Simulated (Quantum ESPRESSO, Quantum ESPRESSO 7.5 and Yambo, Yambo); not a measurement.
# Quasiparticle gap of CdCl2 (1T monolayer) in Yambo

How does a plane-wave GW calculation on CdCl2 (1T monolayer) run from the first input to the gap?

Calculated with Quantum ESPRESSO 7.5 and Yambo 5.3.0; PBE and many-body steps on it, plane waves.

## 1. The starting structure

The cell holds 3 atoms: 1 Cd and 2 Cl. Cell: a = 3.905 Å, b = 3.905 Å, c = 15.000 Å, α = 90.0°, β = 90.0°, γ = 120.0°. Vacuum lies along c.

The structure was relaxed with PBE. The runs that relaxed it are not among those shown.

## 2. Ground state

This step: Quantum ESPRESSO 7.5; DFT, PBE, plane waves, norm-conserving pseudopotentials.

The ground-state density comes first.

File pw.in:

```
&control
  calculation = 'scf'
  prefix = 'x'
  outdir = 'o'
  pseudo_dir = 'pseudo'
/
&system
  ibrav = 0
  nat = 3
  ntyp = 2
  ecutwfc = 94.0
  nbnd = 22
  force_symmorphic = .true.
/
&electrons
  conv_thr = 1e-10
  electron_maxstep = 80
  mixing_beta = 0.5
/
ATOMIC_SPECIES
  Cd 112.41 Cd.upf
  Cl 35.45 Cl.upf
CELL_PARAMETERS angstrom
  3.9047437876 0.0000000001 0.0000000000
  -1.9523718939 3.3816073153 0.0000000000
  0.0000000000 0.0000000000 15.0000000000
ATOMIC_POSITIONS crystal
  Cd 0.0000000000 0.0000000000 0.5000000000
  Cl 0.3333333333 0.6666666667 0.5957661243
  Cl 0.6666666667 0.3333333333 0.4042338757
K_POINTS automatic
  9 9 1 0 0 0
```

Started as:

```bash
> OMP_NUM_THREADS=1 mpirun -n 4 pw.x -nk 4 -in pw.in > pw.out
```

Output:

```text
Program PWSCF v.7.5 starts

     This program is part of the open-source Quantum ESPRESSO suite
     for quantum simulation of materials; please cite
         "P. Giannozzi et al., J. Phys.:Condens. Matter 21 395502 (2009);
         "P. Giannozzi et al., J. Phys.:Condens. Matter 29 465901 (2017);
         "P. Giannozzi et al., J. Chem. Phys. 152 154105 (2020);
     in publications or presentations arising from this work. More details at
     Message from routine setup:
     using ibrav=0 with symmetry is DISCOURAGED, use correct ibrav instead

     G-vector sticks info

     bravais-lattice index     =            0
     lattice parameter (alat)  =       7.3789  a.u.
     unit-cell volume          =    1336.6065 (a.u.)^3
     number of atoms/cell      =            3
     number of atomic types    =            2
     number of electrons       =        34.00
     number of Kohn-Sham states=           22
     kinetic-energy cutoff     =      94.0000  Ry
     charge density cutoff     =     376.0000  Ry
     scf convergence threshold =      1.0E-10
     mixing beta               =       0.5000
     number of iterations used =            8  plain     mixing
     Exchange-correlation= PBE
                           (   1   4   3   4   0   0   0)

     celldm(1)=   7.378896  celldm(2)=   0.000000  celldm(3)=   0.000000
     celldm(4)=   0.000000  celldm(5)=   0.000000  celldm(6)=   0.000000

     crystal axes: (cart. coord. in units of alat)
               a(1) = (   1.000000   0.000000   0.000000 )
               a(2) = (  -0.500000   0.866025   0.000000 )
               a(3) = (   0.000000   0.000000   3.841481 )

     reciprocal axes: (cart. coord. in units 2 pi/alat)
               b(1) = (  1.000000  0.577350 -0.000000 )
               b(2) = ( -0.000000  1.154701  0.000000 )
               b(3) = (  0.000000 -0.000000  0.260316 )
     Pseudo is Norm-conserving + core correction, Zval = 20.0
     Generated using ONCVPSP code by D. R. Hamann
     Using radial grid of 1368 points,  6 beta functions with:
     Pseudo is Norm-conserving + core correction, Zval =  7.0
     Generated using ONCVPSP code by D. R. Hamann
     Using radial grid of 1028 points,  6 beta functions with:
     Cd               20.00   112.41000     Cd( 1.00)
     Cl                7.00    35.45000     Cl( 1.00)

     12 Sym. Ops., with inversion, found

   Cartesian axes

     site n.     atom                  positions (alat units)
         1        Cd     tau(   1) = (   0.0000000   0.0000000   1.9207406  )
         2        Cl     tau(   2) = (  -0.0000000   0.5773503   2.2886244  )
         3        Cl     tau(   3) = (   0.5000000   0.2886751   1.5528568  )

     number of k points=    12
                       cart. coord. in units 2pi/alat
        k(    1) = (   0.0000000   0.0000000   0.0000000), wk =   0.0246914
        k(    2) = (  -0.0000000   0.1283001   0.0000000), wk =   0.1481481
        k(    3) = (  -0.0000000   0.2566001   0.0000000), wk =   0.1481481
        k(    4) = (  -0.0000000   0.3849002   0.0000000), wk =   0.1481481
        k(    5) = (  -0.0000000   0.5132002   0.0000000), wk =   0.1481481
        k(    6) = (   0.1111111   0.1924501   0.0000000), wk =   0.1481481
        k(    7) = (   0.1111111   0.3207501   0.0000000), wk =   0.2962963
        k(    8) = (   0.1111111   0.4490502   0.0000000), wk =   0.2962963
        k(    9) = (   0.1111111   0.5773503   0.0000000), wk =   0.1481481
        k(   10) = (   0.2222222   0.3849002   0.0000000), wk =   0.1481481
        k(   11) = (   0.2222222   0.5132002   0.0000000), wk =   0.2962963
        k(   12) = (   0.3333333   0.5773503   0.0000000), wk =   0.0493827

     Dense  grid:   164551 G-vectors     FFT dimensions: (  45,  45, 180)

     Initial potential from superposition of free atoms

     starting charge      33.9997, renormalised to      34.0000
     Starting wfcs are   18 randomized atomic wfcs +    4 random wfcs

     per-process dynamical memory:   112.0 Mb

     Self-consistent Calculation

     iteration #  1     ecut=    94.00 Ry     beta= 0.50

     Threshold (ethr) on eigenvalues was too large:
     Diagonalizing with lowered threshold

     total energy              =    -416.46178943 Ry
     estimated scf accuracy    <       0.15149862 Ry

     iteration #  2     ecut=    94.00 Ry     beta= 0.50

     total energy              =    -416.50068774 Ry
     estimated scf accuracy    <       0.02376174 Ry

     iteration #  3     ecut=    94.00 Ry     beta= 0.50

     total energy              =    -416.50465494 Ry
     estimated scf accuracy    <       0.00174773 Ry

     iteration #  4     ecut=    94.00 Ry     beta= 0.50

     total energy              =    -416.50487360 Ry
     estimated scf accuracy    <       0.00012932 Ry

     iteration #  5     ecut=    94.00 Ry     beta= 0.50

     total energy              =    -416.50489233 Ry
     estimated scf accuracy    <       0.00001040 Ry

     iteration #  6     ecut=    94.00 Ry     beta= 0.50

     total energy              =    -416.50489374 Ry
     estimated scf accuracy    <       0.00000035 Ry

     iteration #  7     ecut=    94.00 Ry     beta= 0.50

     total energy              =    -416.50489390 Ry
     estimated scf accuracy    <       0.00000002 Ry

     iteration #  8     ecut=    94.00 Ry     beta= 0.50

     total energy              =    -416.50489390 Ry
     estimated scf accuracy    <          8.3E-09 Ry

     iteration #  9     ecut=    94.00 Ry     beta= 0.50

     total energy              =    -416.50489390 Ry
     estimated scf accuracy    <          4.0E-10 Ry

     iteration # 10     ecut=    94.00 Ry     beta= 0.50

     total energy              =    -416.50489390 Ry
     estimated scf accuracy    <          5.6E-10 Ry

     iteration # 11     ecut=    94.00 Ry     beta= 0.50

     End of self-consistent calculation

          k = 0.0000 0.0000 0.0000 ( 20595 PWs)   bands (ev):

  -103.6560 -64.7363 -64.7274 -64.7274 -16.9605 -16.4456  -9.9216  -9.9216
    -9.7352  -9.5410  -9.5410  -6.0193  -4.1113  -4.0966  -4.0966  -3.5903
    -3.5903   0.3131   2.6619   4.1260   4.3995   5.8796

          k =-0.0000 0.1283 0.0000 ( 20603 PWs)   bands (ev):

  -103.6560 -64.7363 -64.7275 -64.7274 -16.9145 -16.4442  -9.8999  -9.8867
    -9.7095  -9.5514  -9.5425  -6.0612  -4.3653  -4.1916  -4.0634  -3.8183
    -3.5978   0.6163   3.0400   4.1822   4.5331   5.2010

          k =-0.0000 0.2566 0.0000 ( 20590 PWs)   bands (ev):

  -103.6560 -64.7363 -64.7278 -64.7275 -16.7934 -16.4418  -9.8548  -9.8005
    -9.6394  -9.5726  -9.5325  -6.2079  -4.9254  -4.4316  -4.2850  -3.9303
    -3.6106   1.1541   3.5654   4.4041   4.9248   5.1932

          k =-0.0000 0.3849 0.0000 ( 20584 PWs)   bands (ev):

     [... further k-points ...]

     highest occupied, lowest unoccupied level (ev):    -3.5903    0.3131

!    total energy              =    -416.50489390 Ry
     estimated scf accuracy    <          3.3E-12 Ry

     The total energy is the sum of the following terms:
     one-electron contribution =   -1075.90188561 Ry
     hartree contribution      =     536.95506542 Ry
     xc contribution           =     -66.40526516 Ry
     ewald contribution        =     188.84719145 Ry

     convergence has been achieved in  11 iterations

     XML data file, charge density, pseudopotentials, collected wavefunctions

=------------------------------------------------------------------------------=
   JOB DONE.
=------------------------------------------------------------------------------=
```

Run time: 33 s. Hardware: 4 MPI ranks of Arm Neoverse V1, shared host; peak memory 0.74 GiB.

Numbers from this step:

* total energy: -5666.8378 eV
* gap: 3.903 eV
* k of the valence top: 0, 0, 0
* k of the conduction bottom: 0, 0, 0
* least direct gap: 3.903 eV

The gap is direct, at Γ.

## 3. Bands along the symmetry lines

The cheap functional maps the bands first; the places of the edges decide which points the dearer methods must see.

File pw.in:

```
&control
  calculation = 'bands'
  prefix = 'x'
  outdir = 'o'
  pseudo_dir = 'pseudo'
/
&system
  ibrav = 0
  nat = 3
  ntyp = 2
  ecutwfc = 94.0
  nbnd = 23
  force_symmorphic = .true.
/
&electrons
  conv_thr = 1e-9
  electron_maxstep = 80
  diago_full_acc = .true.
  diago_thr_init = 5e-6
/
ATOMIC_SPECIES
  Cd 112.41 Cd.upf
  Cl 35.45 Cl.upf
CELL_PARAMETERS angstrom
  3.9047437876 0.0000000001 0.0000000000
  -1.9523718939 3.3816073153 0.0000000000
  0.0000000000 0.0000000000 15.0000000000
ATOMIC_POSITIONS crystal
  Cd 0.0000000000 0.0000000000 0.5000000000
  Cl 0.3333333333 0.6666666667 0.5957661243
  Cl 0.6666666667 0.3333333333 0.4042338757
K_POINTS crystal
  25
  0.00000000 0.00000000 0.00000000 1
  0.06250000 0.00000000 0.00000000 1
  0.12500000 0.00000000 0.00000000 1
  0.18750000 0.00000000 0.00000000 1
  0.25000000 0.00000000 0.00000000 1
  0.31250000 0.00000000 0.00000000 1
  0.37500000 0.00000000 0.00000000 1
  0.43750000 0.00000000 0.00000000 1
  0.50000000 0.00000000 0.00000000 1
  0.47916667 0.04166667 0.00000000 1
  0.45833333 0.08333333 0.00000000 1
  0.43750000 0.12500000 0.00000000 1
  0.41666666 0.16666666 0.00000000 1
  0.39583333 0.20833333 0.00000000 1
  0.37500000 0.25000000 0.00000000 1
  0.35416666 0.29166666 0.00000000 1
  0.33333333 0.33333333 0.00000000 1
  0.29166666 0.29166666 0.00000000 1
  0.25000000 0.25000000 0.00000000 1
  0.20833333 0.20833333 0.00000000 1
  0.16666666 0.16666666 0.00000000 1
  0.12500000 0.12500000 0.00000000 1
  0.08333333 0.08333333 0.00000000 1
  0.04166667 0.04166667 0.00000000 1
  0.00000000 0.00000000 0.00000000 1
```

Output:

```text
[banner, memory and clock lines left out]
Program PWSCF v.7.5 starts

     Atomic positions and unit cell read from directory:
     o/x.save/

     Message from routine setup:
     using ibrav=0 with symmetry is DISCOURAGED, use correct ibrav instead

     G-vector sticks info

     bravais-lattice index     =            0
     lattice parameter (alat)  =       7.3789  a.u.
     unit-cell volume          =    1336.6065 (a.u.)^3
     number of atoms/cell      =            3
     number of atomic types    =            2
     number of electrons       =        34.00
     number of Kohn-Sham states=           23
     kinetic-energy cutoff     =      94.0000  Ry
     charge density cutoff     =     376.0000  Ry
     Exchange-correlation= PBE
                           (   1   4   3   4   0   0   0)

     celldm(1)=   7.378896  celldm(2)=   0.000000  celldm(3)=   0.000000
     celldm(4)=   0.000000  celldm(5)=   0.000000  celldm(6)=   0.000000

     crystal axes: (cart. coord. in units of alat)
               a(1) = (   1.000000   0.000000   0.000000 )
               a(2) = (  -0.500000   0.866025   0.000000 )
               a(3) = (   0.000000   0.000000   3.841481 )

     reciprocal axes: (cart. coord. in units 2 pi/alat)
               b(1) = (  1.000000  0.577350 -0.000000 )
               b(2) = ( -0.000000  1.154701  0.000000 )
               b(3) = (  0.000000 -0.000000  0.260316 )
     Pseudo is Norm-conserving + core correction, Zval = 20.0
     Generated using ONCVPSP code by D. R. Hamann
     Using radial grid of 1368 points,  6 beta functions with:
     Pseudo is Norm-conserving + core correction, Zval =  7.0
     Generated using ONCVPSP code by D. R. Hamann
     Using radial grid of 1028 points,  6 beta functions with:
     Cd               20.00   112.41000     Cd( 1.00)
     Cl                7.00    35.45000     Cl( 1.00)

     12 Sym. Ops., with inversion, found

   Cartesian axes

     site n.     atom                  positions (alat units)
         1        Cd     tau(   1) = (   0.0000000   0.0000000   1.9207406  )
         2        Cl     tau(   2) = (  -0.0000000   0.5773503   2.2886244  )
         3        Cl     tau(   3) = (   0.5000000   0.2886751   1.5528568  )

     number of k points=    25
                       cart. coord. in units 2pi/alat
        k(    1) = (   0.0000000   0.0000000   0.0000000), wk =   0.0800000
        k(    2) = (   0.0625000   0.0360844   0.0000000), wk =   0.0800000
        k(    3) = (   0.1250000   0.0721688   0.0000000), wk =   0.0800000
[...]
[... 13 further rows ...]
        k(   24) = (   0.0416667   0.0721688   0.0000000), wk =   0.0800000
        k(   25) = (   0.0000000   0.0000000   0.0000000), wk =   0.0800000

     Dense  grid:   164551 G-vectors     FFT dimensions: (  45,  45, 180)

     The potential is recalculated from file :
     o/x.save/charge-density

     Starting wfcs are   18 randomized atomic wfcs +    5 random wfcs

     Band Structure Calculation

     End of band structure calculation

          k = 0.0000 0.0000 0.0000 ( 20595 PWs)   bands (ev):

  -103.6560 -64.7363 -64.7274 -64.7274 -16.9605 -16.4457  -9.9216  -9.9216
    -9.7352  -9.5411  -9.5411  -6.0193  -4.1113  -4.0966  -4.0966  -3.5903
    -3.5903   0.3131   2.6619   4.1260   4.3995   5.6522   5.6522

          k = 0.0625 0.0361 0.0000 ( 20615 PWs)   bands (ev):

  -103.6560 -64.7363 -64.7275 -64.7274 -16.9456 -16.4452  -9.9144  -9.9104
[...]
-3.5930   0.4175   2.7906   4.1484   4.4420   5.4292   5.7097

          k = 0.1250 0.0722 0.0000 ( 20619 PWs)   bands (ev):

[...]
-3.5993   0.6845   3.1260   4.1907   4.5682   5.1511   5.8635

[...]
k = 0.0417 0.0722 0.0000 ( 20613 PWs)   bands (ev):

[...]
-3.5990   0.4505   2.8319   4.1549   4.4562   5.3803   5.7282

          k = 0.0000 0.0000 0.0000 ( 20595 PWs)   bands (ev):

  -103.6560 -64.7363 -64.7274 -64.7274 -16.9605 -16.4457  -9.9216  -9.9216
    -9.7352  -9.5411  -9.5411  -6.0193  -4.1113  -4.0966  -4.0966  -3.5903
    -3.5903   0.3131   2.6619   4.1260   4.3995   5.6522   5.6522

     XML data file, pseudopotentials, collected wavefunctions
```

The job ended after 23 s (4 MPI ranks; peak memory 0.57 GiB).

This step gave:

```yaml
gap: 3.903 eV
k_of_the_valence_top: 0, 0, 0
k_of_the_conduction_bottom: 0, 0, 0
least_direct_gap: 3.903 eV
```

The gap is 3.903 eV, as in the run before at this level.

Electronic bands along the path, in eV, zero at the top of the highest filled band:

```tsv
point	band 14	band 15	band 16	band 17	band 18	band 19	band 20	band 21
Γ	-0.51	-0.51	0.00	0.00	3.90	6.25	7.72	7.99
halfway	-0.91	-0.79	-0.31	-0.02	4.84	7.16	8.18	8.65
M	-1.31	-1.09	-0.12	-0.04	4.79	7.13	9.40	9.56
halfway	-1.59	-1.19	-0.23	-0.12	5.08	7.76	9.13	9.68
K	-1.87	-1.54	-0.21	-0.21	5.30	8.64	8.64	9.62
halfway	-1.35	-0.68	-0.27	-0.17	5.01	7.79	7.89	8.86
Γ	-0.51	-0.51	0.00	0.00	3.90	6.25	7.72	7.99
```

## 4. Empty states on the mesh, 6×6×1 mesh, 110 bands

The sums over transitions need many empty states on a uniform mesh; this step solves for them.

File pw.in:

```
&control
  calculation = 'nscf'
  prefix = 'x'
  outdir = 'o'
  pseudo_dir = 'pseudo'
/
&system
  ibrav = 0
  nat = 3
  ntyp = 2
  ecutwfc = 94.0
  nbnd = 110
  force_symmorphic = .true.
/
&electrons
  conv_thr = 1e-9
  electron_maxstep = 80
  diago_full_acc = .true.
  diago_thr_init = 5e-6
/
ATOMIC_SPECIES
  Cd 112.41 Cd.upf
  Cl 35.45 Cl.upf
CELL_PARAMETERS angstrom
  3.9047437876 0.0000000001 0.0000000000
  -1.9523718939 3.3816073153 0.0000000000
  0.0000000000 0.0000000000 15.0000000000
ATOMIC_POSITIONS crystal
  Cd 0.0000000000 0.0000000000 0.5000000000
  Cl 0.3333333333 0.6666666667 0.5957661243
  Cl 0.6666666667 0.3333333333 0.4042338757
K_POINTS automatic
  6 6 1 0 0 0
```

Output:

```text
[banner, memory and clock lines left out]
Program PWSCF v.7.5 starts

     Atomic positions and unit cell read from directory:
     o/x.save/

     Message from routine setup:
     using ibrav=0 with symmetry is DISCOURAGED, use correct ibrav instead

     G-vector sticks info

     bravais-lattice index     =            0
     lattice parameter (alat)  =       7.3789  a.u.
     unit-cell volume          =    1336.6065 (a.u.)^3
     number of atoms/cell      =            3
     number of atomic types    =            2
     number of electrons       =        34.00
     number of Kohn-Sham states=          110
     kinetic-energy cutoff     =      94.0000  Ry
     charge density cutoff     =     376.0000  Ry
     Exchange-correlation= PBE
                           (   1   4   3   4   0   0   0)

     celldm(1)=   7.378896  celldm(2)=   0.000000  celldm(3)=   0.000000
     celldm(4)=   0.000000  celldm(5)=   0.000000  celldm(6)=   0.000000

     crystal axes: (cart. coord. in units of alat)
               a(1) = (   1.000000   0.000000   0.000000 )
               a(2) = (  -0.500000   0.866025   0.000000 )
               a(3) = (   0.000000   0.000000   3.841481 )

     reciprocal axes: (cart. coord. in units 2 pi/alat)
               b(1) = (  1.000000  0.577350 -0.000000 )
               b(2) = ( -0.000000  1.154701  0.000000 )
               b(3) = (  0.000000 -0.000000  0.260316 )
     Pseudo is Norm-conserving + core correction, Zval = 20.0
     Generated using ONCVPSP code by D. R. Hamann
     Using radial grid of 1368 points,  6 beta functions with:
     Pseudo is Norm-conserving + core correction, Zval =  7.0
     Generated using ONCVPSP code by D. R. Hamann
     Using radial grid of 1028 points,  6 beta functions with:
     Cd               20.00   112.41000     Cd( 1.00)
     Cl                7.00    35.45000     Cl( 1.00)

     12 Sym. Ops., with inversion, found

   Cartesian axes

     site n.     atom                  positions (alat units)
         1        Cd     tau(   1) = (   0.0000000   0.0000000   1.9207406  )
         2        Cl     tau(   2) = (  -0.0000000   0.5773503   2.2886244  )
         3        Cl     tau(   3) = (   0.5000000   0.2886751   1.5528568  )

     number of k points=     7
                       cart. coord. in units 2pi/alat
        k(    1) = (   0.0000000   0.0000000   0.0000000), wk =   0.0555556
        k(    2) = (  -0.0000000   0.1924501   0.0000000), wk =   0.3333333
        k(    3) = (  -0.0000000   0.3849002   0.0000000), wk =   0.3333333
        k(    4) = (   0.0000000  -0.5773503   0.0000000), wk =   0.1666667
        k(    5) = (   0.1666667   0.2886751   0.0000000), wk =   0.3333333
        k(    6) = (   0.1666667   0.4811252   0.0000000), wk =   0.6666667
        k(    7) = (   0.3333333   0.5773503   0.0000000), wk =   0.1111111

     Dense  grid:   164551 G-vectors     FFT dimensions: (  45,  45, 180)

     The potential is recalculated from file :
     o/x.save/charge-density

     Starting wfcs are   18 randomized atomic wfcs +   92 random wfcs

     Band Structure Calculation

     End of band structure calculation

          k = 0.0000 0.0000 0.0000 ( 20595 PWs)   bands (ev):

  -103.6560 -64.7363 -64.7274 -64.7274 -16.9605 -16.4457  -9.9216  -9.9216
    -9.7352  -9.5411  -9.5411  -6.0193  -4.1113  -4.0966  -4.0966  -3.5903
    -3.5903   0.3131   2.6619   4.1260   4.3995   5.6522   5.6522   5.8810
[...]
33.7754  33.8305  33.8305  35.4779  35.6989  35.6989

          k =-0.0000 0.1925 0.0000 ( 20610 PWs)   bands (ev):

[...]
33.8701  34.2021  34.3171  35.0065  35.1285  35.4581

          k =-0.0000 0.3849 0.0000 ( 20584 PWs)   bands (ev):

[...]
29.1266  29.4080  29.7317  30.1730  30.2587  30.3329  30.6864  30.9871
    31.3834  31.5522  31.8097  31.8983  32.2057  32.3682  32.5222  32.9461
    33.0687  33.1140  33.5591  33.6542  34.0123  34.2295

          k = 0.0000-0.5774 0.0000 ( 20568 PWs)   bands (ev):

     [... further k-points ...]

     highest occupied, lowest unoccupied level (ev):    -3.5903    0.3131

     XML data file, pseudopotentials, collected wavefunctions
```

The job ended after 56 s (4 MPI ranks; peak memory 1.1 GiB).

Numbers from this step:

```
gap                                                           : 3.903 eV
k of the valence top                                          : 0, 0, 0
k of the conduction bottom                                    : 0, 0, 0
least direct gap                                              : 3.903 eV
k points computed                                             : 7
lowest point of the top converged band, above the valence top : 37.53 eV
```

On this mesh the gap is 3.903 eV.

(Part 1 of 2 ends here.)

[Paths, hosts, dates, memory and timing lines, banners, echoed tables and standing remarks are left out of the program output.]

[Logs are printed without paths, hosts, clocks, repeated set-up lines and the standing remarks that a program may print on its own settings, such as how far it seeks lower states.]

[Runs of the session that timed out or met a known fault of the program may be left out.]

[Hosts, paths, dates, database ids (printed as entryN), source tags and the programs' standing remarks are cut or masked in the printed files.]
